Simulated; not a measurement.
# What other settings do to the phonons of SiHg2 (model cell, started as antifluorite), part 2 of 2

Aim: a phonon run on SiHg2 (model cell, started as antifluorite) at the usual settings, then tests of other inputs against it.

DFT PBEsol, scalar-relativistic, plane waves, PAW.

So far, highest frequency on the path or at a solved wavevector (cm⁻¹): step 3 (the dispersion) 215.

The structure was built from a prototype and need not be the compound's stable phase.

## (5) Test: spin polarisation on

The change under test: spin polarisation on. A non-magnetic cell should fall back to the same result. Against the base run the input also has no q mesh and Gaussian smearing of 0.05 eV.

The input, input.yaml:

```yaml
crystal:
  lattice:
    - [0.0, 3.2133606144, 3.2133606144]
    - [3.2133606144, 0.0, 3.2133606144]
    - [3.2133606144, 3.2133606144, 0.0]
  atoms:
    - { symbol: Si, position: [0.0, 0.0, 0.0], spin: 1.0 }
    - { symbol: Hg, position: [0.25, 0.25, 0.25] }
    - { symbol: Hg, position: [0.75, 0.75, 0.75] }
kpoints:
  mp_grid: { grid: [12, 12, 12] }
hamiltonian:
  xc: pbesol
scf:
  occupations: { method: gaussian, width: 0.05 }
output:
  eigenvalues: true
  populations: true
magnetization:
  spin_polarized: true
phonons:
  method: dfpt
```

On the command line:

```sh
dft run input.yaml --threads 4 --pin off --max-ram 7168MiB --backend cpu --events-out ev --progress --plain --runs-dir out
```

Numbers of over 12 decimals in the logs are rounded to 6 here.

Log:

```text
[...]
Crystal: 3 atoms, lattice volume = 66.360 Å³
Basis set: ecut = 420 eV, 1291 PW (Γ), exchange–correlation on 64×64×64 points (8 copies of the dense FFT grid, shifted against one another)
Bands: 27, of which v1, the nominal top of the filled ones, is band 22 counted from 1 (21 counted from 0)
Symmetry: 48 space group operations
[...]
k-points: 72 of 1728
[...]
Starting moments: Σ|m| = 1 μB on 1 of 3 sites
[...]
SCF 1 converged in 14 iterations: F = -27956.712288 eV  dr2 = 2.67e-11
[...]
k-points: 163 of 1728 (irreducible under 8 space group operations, time reversal used)
[...]
Stability of the state it starts from, as read at its close in the collinear treatment: not read negative (Ritz values of 1 − χ₀K, real part plus size of imaginary part, from 0.71 to 0.74, by its mixing steps under the symmetry group of the SCF that read it); its run was given moments
[...]
SCF iter   1: F=—  HF=-27956.712286 eV  |F-HF|=—  |Δ(HF+E_count)|=         —  Δρ=1.79e-7 (↑1.79e-7 ↓1.79e-7)  dr2=8.68e-11  dr2_m=0.00e0  M=0.000 μB ∫|m|=0.000 μB  β_m=0.30  ethr=2.93e-8  ⟨swp⟩=3.7  Hψ=29695  notcnv=0
[...]
spin=Collinear: Kerker preconditioning applied to the charge; magnetization (m = ρ↑ − ρ↓) channel mixes plain (no charge-response kernel on spin).
SCF iter   2: F=—  HF=-27956.712288 eV  |F-HF|=—  |Δ(HF+E_count)|=   1.02e-6  Δρ=1.24e-7 (↑1.24e-7 ↓1.24e-7)  dr2=3.15e-11  dr2_m=0.00e0  M=0.000 μB ∫|m|=0.000 μB  β_m=0.29  ethr=1.00e-12  ⟨swp⟩=3.2  Hψ=10334  notcnv=0
[...]
SCF iter   4: F=-27956.712288 eV  HF=-27956.712288 eV  |F-HF|=7.28e-12  |Δ(HF+E_count)|=  7.28e-12  Δρ=2.13e-8 (↑2.13e-8 ↓2.13e-8)  dr2=2.08e-12  dr2_m=0.00e0  M=0.000 μB ∫|m|=0.000 μB  ethr=1.00e-12  ⟨swp⟩=4.4  Hψ=18416  notcnv=0
SCF 2 converged in 4 iterations: F = -27956.712288 eV  dr2 = 2.08e-12
[...]
SCF converged after 4 iterations
Magnetization: 0.0000 μB (22.0000 up, 22.0000 down)
Absolute magnetization: 0.0000 μB (∫|ρ↑−ρ↓|)
[...]
Per-site moments (μB) at R_I (Å): [(0.0, 1.147926), (0.0, 1.147926), (0.0, 1.147926)]
Free energy (F): -27956.712288 eV
[...]
Internal energy: -27956.711024 eV  (E = F + TS)
E sigma→0 (E₀):  -27956.711656 eV
Entropy (-TS):   -0.001264 eV (-0.421 meV/atom)
Fermi energy:    12.710650 eV
[...]
--- Band table (eV; the first three rows and the last of 326) ---
  k-point 0 ↑: bands = [... 18 lower, 6.5066, 12.4234, 14.0729, 14.0729, 14.0729, 14.1927, 14.5610, 14.5610, ... 1 higher]
  k-point 1 ↑: bands = [... 18 lower, 6.4610, 12.0665, 12.9249, 13.7860, 13.7860, 14.3937, 14.9082, 14.9082, ... 1 higher]
  k-point 2 ↑: bands = [... 18 lower, 6.3315, 10.8409, 12.3057, 13.4266, 13.4266, 15.0616, 15.4058, 15.4058, ... 1 higher]
  k-point 162 ↓: bands = [... 18 lower, 7.2116, 8.1359, 8.1359, 9.4243, 15.2884, 15.2884, 16.7047, 17.1857, ... 1 higher]
[...]
ASR residual: 1.511e-5 → 0.000e0 eV/Å²; symmetrization residual: 6.238e-6 eV/Å²
  ASR residual per site (eV/Å²): 1.51e-5 5.12e-6 5.12e-6
  Γ frequencies (cm⁻¹): 0.00 0.00 0.00 71.12 71.12 71.12 126.75 126.75 126.75
[...]
--- Löwdin populations: 3 sites ---
  site symbol       q [e]    m [muB]
     0     Si      5.2828     0.0000
     1     Hg     19.1162     0.0000
     2     Hg     19.1162     0.0000
  spilling = 0.011018 (of n_electrons = 44.000000)
```

Elapsed: 44 s, on 4 threads of Arm Neoverse V1, shared host; peak memory 1.4 GiB.

Numbers from this step:

| Quantity | Value |
| --- | --- |
| sum-rule residual before enforcement | 1.51e-5 eV/Å² |
| highest optical mode at the zone centre (no LO-TO term) | 126.8 cm⁻¹ |
| lowest optical zone-centre mode | 71.12 cm⁻¹ |

Patterns of degenerate modes are one choice out of their space. Modes at Γ, with each element's share of the kinetic energy:

```
mode  frequency (cm⁻¹)  symmetry  Si %  Hg %
   1               0.0  acoustic     7    93
   2               0.0  acoustic     7    93
   3               0.0  acoustic     7    93
   4              71.1       T2g     0   100
   5              71.1       T2g     0   100
   6              71.1       T2g     0   100
   7             126.8       T1u    93     7
   8             126.8       T1u    93     7
   9             126.8       T1u    93     7
```

With spin polarisation on the modes at Γ move by up to 0.4 cm⁻¹.

## (6) Test: SCF threshold 1e-07 eV

The change under test: SCF threshold 1e-07 eV. Left out, the threshold of a response run is 1e-10 eV or tighter, since second derivatives need a tighter ground state than energies do; the typed value is looser. Against the base run the input also has a 2×2×2 q mesh.

The input, input.yaml:

```yaml
crystal:
  lattice:
    - [0.0, 3.2133606144, 3.2133606144]
    - [3.2133606144, 0.0, 3.2133606144]
    - [3.2133606144, 3.2133606144, 0.0]
  atoms:
    - { symbol: Si, position: [0.0, 0.0, 0.0] }
    - { symbol: Hg, position: [0.25, 0.25, 0.25] }
    - { symbol: Hg, position: [0.75, 0.75, 0.75] }
kpoints:
  mp_grid: { grid: [12, 12, 12] }
hamiltonian:
  xc: pbesol
scf:
  occupations: { method: methfessel_paxton, width: 0.15 }
  convergence: { dr2_threshold: 1.0e-07 }
output:
  eigenvalues: true
phonons:
  method: dfpt
  qmesh: [2, 2, 2]
  temperatures: { t_max: 1000, t_step: 50 }
  qpath:
    path:
      - [[0.0, 0.0, 0.0], [0.5, 0.0, 0.5], [0.625, 0.25, 0.625]]
      - [[0.375, 0.375, 0.75], [0.0, 0.0, 0.0], [0.5, 0.5, 0.5], [0.5, 0.25, 0.75], [0.5, 0.0, 0.5]]
    npoints: 10
```

Log:

```text
[...]
Crystal: 3 atoms, lattice volume = 66.360 Å³
Basis set: ecut = 420 eV, 1291 PW (Γ), exchange–correlation on 64×64×64 points (8 copies of the dense FFT grid, shifted against one another)
Bands: 27, of which v1, the nominal top of the filled ones, is band 22 counted from 1 (21 counted from 0)
Symmetry: 48 space group operations
k-points: 72 of 1728
[...]
SCF iter   1: F=—  HF=-27956.717046 eV  |F-HF|=—  |Δ(HF+E_count)|=         —  Δρ=4.48e-3  dr2=1.96e-2  ethr=1.77e-3  ⟨swp⟩=5.1  Hψ=7678  notcnv=0
[...]
SCF iter   7: F=-27956.711675 eV  HF=-27956.711675 eV  |F-HF|=2.42e-8  |Δ(HF+E_count)|=   3.92e-7  S|Δr|=    0.00e0  Δρ=4.79e-6  dr2=1.06e-8  ethr=2.27e-10  ⟨swp⟩=10.7  Hψ=13142  notcnv=0
SCF 1 converged in 7 iterations: F = -27956.711675 eV  dr2 = 1.06e-8
[...]
SCF iter   2: F=-27956.711675 eV  HF=-27956.711675 eV  |F-HF|=1.36e-8  |Δ(HF+E_count)|=   5.18e-8  S|Δr|=    0.00e0  Δρ=2.86e-6  dr2=4.12e-9  ethr=2.15e-11  ⟨swp⟩=5.1  Hψ=6311  notcnv=0
SCF 2 converged in 2 iterations: F = -27956.711675 eV  dr2 = 4.12e-9
[...]
SCF converged after 7 iterations
[...]
Free energy (F): -27956.711675 eV
[...]
Internal energy: -27956.712741 eV  (E = F + TS)
E sigma→0 (E₀):  -27956.711942 eV
Entropy (-TS):   0.001065 eV (0.355 meV/atom)
Fermi energy:    12.714257 eV
[...]
--- Band table (eV; the first three rows and the last of 72) ---
  k-point 0: bands = [... 18 lower, 6.5067, 12.4238, 14.0733, 14.0733, 14.0733, 14.1928, 14.5612, 14.5612, ... 1 higher]
  k-point 1: bands = [... 18 lower, 6.4611, 12.0669, 12.9251, 13.7863, 13.7863, 14.3940, 14.9084, 14.9084, ... 1 higher]
  k-point 2: bands = [... 18 lower, 6.3317, 10.8412, 12.3060, 13.4270, 13.4270, 15.0620, 15.4060, 15.4060, ... 1 higher]
  k-point 71: bands = [... 18 lower, 7.2118, 8.1361, 8.1361, 9.4246, 15.2887, 15.2887, 16.7049, 17.1862, ... 1 higher]
[...]
ASR residual: 9.307e-4 → 0.000e0 eV/Å²; symmetrization residual: 2.444e-7 eV/Å²
  ASR residual per site (eV/Å²): 6.36e-4 9.31e-4 9.31e-4
  Γ frequencies (cm⁻¹): 0.00 0.00 0.00 71.52 71.52 71.52 127.01 127.01 127.01
--- Phonons (arbitrary-q DFPT): 3 irreducible q on the 2×2×2 mesh ---
[...]
interpolated dispersion: 62 rows × 9 modes
[...]
```

Wall time 2.2 min (4 threads); peak memory 1.9 GiB; 8.7 min of CPU time.

Numbers from this step:

| Quantity | Value |
| --- | --- |
| sum-rule residual before enforcement | 9.31e-4 eV/Å² |
| lowest frequency on the path | -14.33 cm⁻¹ |
| highest optical mode at the zone centre (no LO-TO term) | 127.0 cm⁻¹ |
| lowest optical zone-centre mode | 71.52 cm⁻¹ |
| lowest mode on the q mesh (acoustic modes at Γ apart) | -14.33 cm⁻¹ |

Frequencies (cm⁻¹) solved at each irreducible wavevector; negative means imaginary. Frequencies by wavevector, by row:

```
q in reciprocal lattice units  star  mode 1  mode 2  mode 3  mode 4  mode 5  mode 6  mode 7  mode 8  mode 9
                        0 0 0     1       0       0       0    71.5    71.5    71.5     127     127     127
                     0 0 -0.5     4    28.1    28.1      36      64      64    70.5   162.6   162.6   214.1
                  0 -0.5 -0.5     3   -14.3    32.4    32.4    37.8    37.8    86.2   182.2   182.2   215.2
```

Patterns of degenerate modes are one choice out of their space. The modes at Γ (shares of kinetic energy by element, %):

```
mode  frequency (cm⁻¹)  symmetry  Si %  Hg %
   1               0.0  acoustic     7    93
   2               0.0  acoustic     7    93
   3               0.0  acoustic     7    93
   4              71.5       T2g     0   100
   5              71.5       T2g     0   100
   6              71.5       T2g     0   100
   7             127.0       T1u    93     7
   8             127.0       T1u    93     7
   9             127.0       T1u    93     7
```

With SCF threshold 1e-07 eV the modes at Γ move by less than 0.1 cm⁻¹.

## (7) Results

| Property | Result |
| --- | --- |
| highest optical mode at the zone centre (no LO-TO term), base | 127 cm⁻¹ |
| lowest optical zone-centre mode, base | 71.5 cm⁻¹ |
| highest optical mode at the zone centre (no LO-TO term), spin polarisation on | 127 cm⁻¹ |
| lowest optical zone-centre mode, spin polarisation on | 71.1 cm⁻¹ |
| highest optical mode at the zone centre (no LO-TO term), SCF threshold 1e-07 eV | 127 cm⁻¹ |
| lowest optical zone-centre mode, SCF threshold 1e-07 eV | 71.5 cm⁻¹ |

What this shows: With Raman by displacements the run was refused at the start: Raman tensors asked of finite displacements. With spin polarisation on the modes at Γ move by up to 0.4 cm⁻¹. With SCF threshold 1e-07 eV the modes at Γ move by less than 0.1 cm⁻¹. The base run itself has imaginary modes: it ran to its end, but the structure is not a minimum. With no gap, or one that is small against the smearing, the frequencies hang on the k mesh and the smearing, most of all near Kohn anomalies. Spin-orbit coupling is left out, which can matter for the heavy elements here. The starting cell was built on a prototype and not taken from a measurement, so the phase need not exist. These are harmonic frequencies at zero temperature: anharmonic shifts, linewidths and thermal expansion are left out.

[Logs are printed without paths, hosts, clocks, repeated set-up lines and the standing remarks that a program may print on its own settings, such as how far it seeks lower states.]

[Hosts, paths, dates, database ids (printed as entryN), source tags and the programs' standing remarks are cut or masked in the printed files.]
